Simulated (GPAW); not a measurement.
Entries from a set of simulations; values are calculated unless marked as measured.

```xyz
3
Lattice="3.363 0.000 0.000 -1.681 2.912 0.000 0.000 0.000 19.373" Properties=species:S:1:pos:R:3 subject="2H-MoSTe monolayer: simulated STM images" method="GPAW, PAW setups; slab in vacuum (and 1 further level or step)" program="GPAW 26.7.0" settings_of_one_run="mode pw, cutoff 400 eV, PBE, k mesh (9, 9), fermi-dirac smearing, smearing width 0.05 eV, nbands 160, dipole on, probe 5.8 Å, height 4 Å, vac 8 Å, STM (-0.5, 0.5) V" cost="2 runs, 3.8 min in all on 1 thread of Arm Neoverse V2, shared host (the runs of this entry)" notes="The levels nearest the Fermi level on the mesh lie 1.01 eV apart, so the slab is gapped there: the smearing puts the Fermi level inside the gap, and from either face the ionisation energy is the work function plus 0.50 eV. Both are Kohn-Sham levels on the mesh, and semilocal gaps are too small, so the affinity tends to come out too large and the ionisation energy too small. The relaxation of atoms and cell ran in a fully periodic cell without the dipole layer, so the atoms of this polar layer felt a small spurious field. The layer’s cell and atoms come from the relaxation; spin-orbit coupling and temperature are left out." work_function_upper_and_lower_face_fermi_level_placed_in_the_gap_by_the_smearing="5.368 and 3.906 eV" ionisation_energy_from_the_upper_face_highest_filled_level_on_the_mesh="5.87 eV" electron_affinity_from_the_upper_face_lowest_empty_kohn_sham_level_on_the_mesh="4.86 eV" dipole_along_the_normal="-0.0794 e Å"
Te    0.000    1.941    8.000
Mo    0.000    0.000    9.900
S     0.000    1.941   11.373
```

[Logs are printed without paths, hosts, clocks, repeated set-up lines and the standing remarks that a program may print on its own settings, such as how far it seeks lower states.]

[Hosts, paths, dates, database ids (printed as entryN), source tags and the programs' standing remarks are cut or masked in the printed files.]
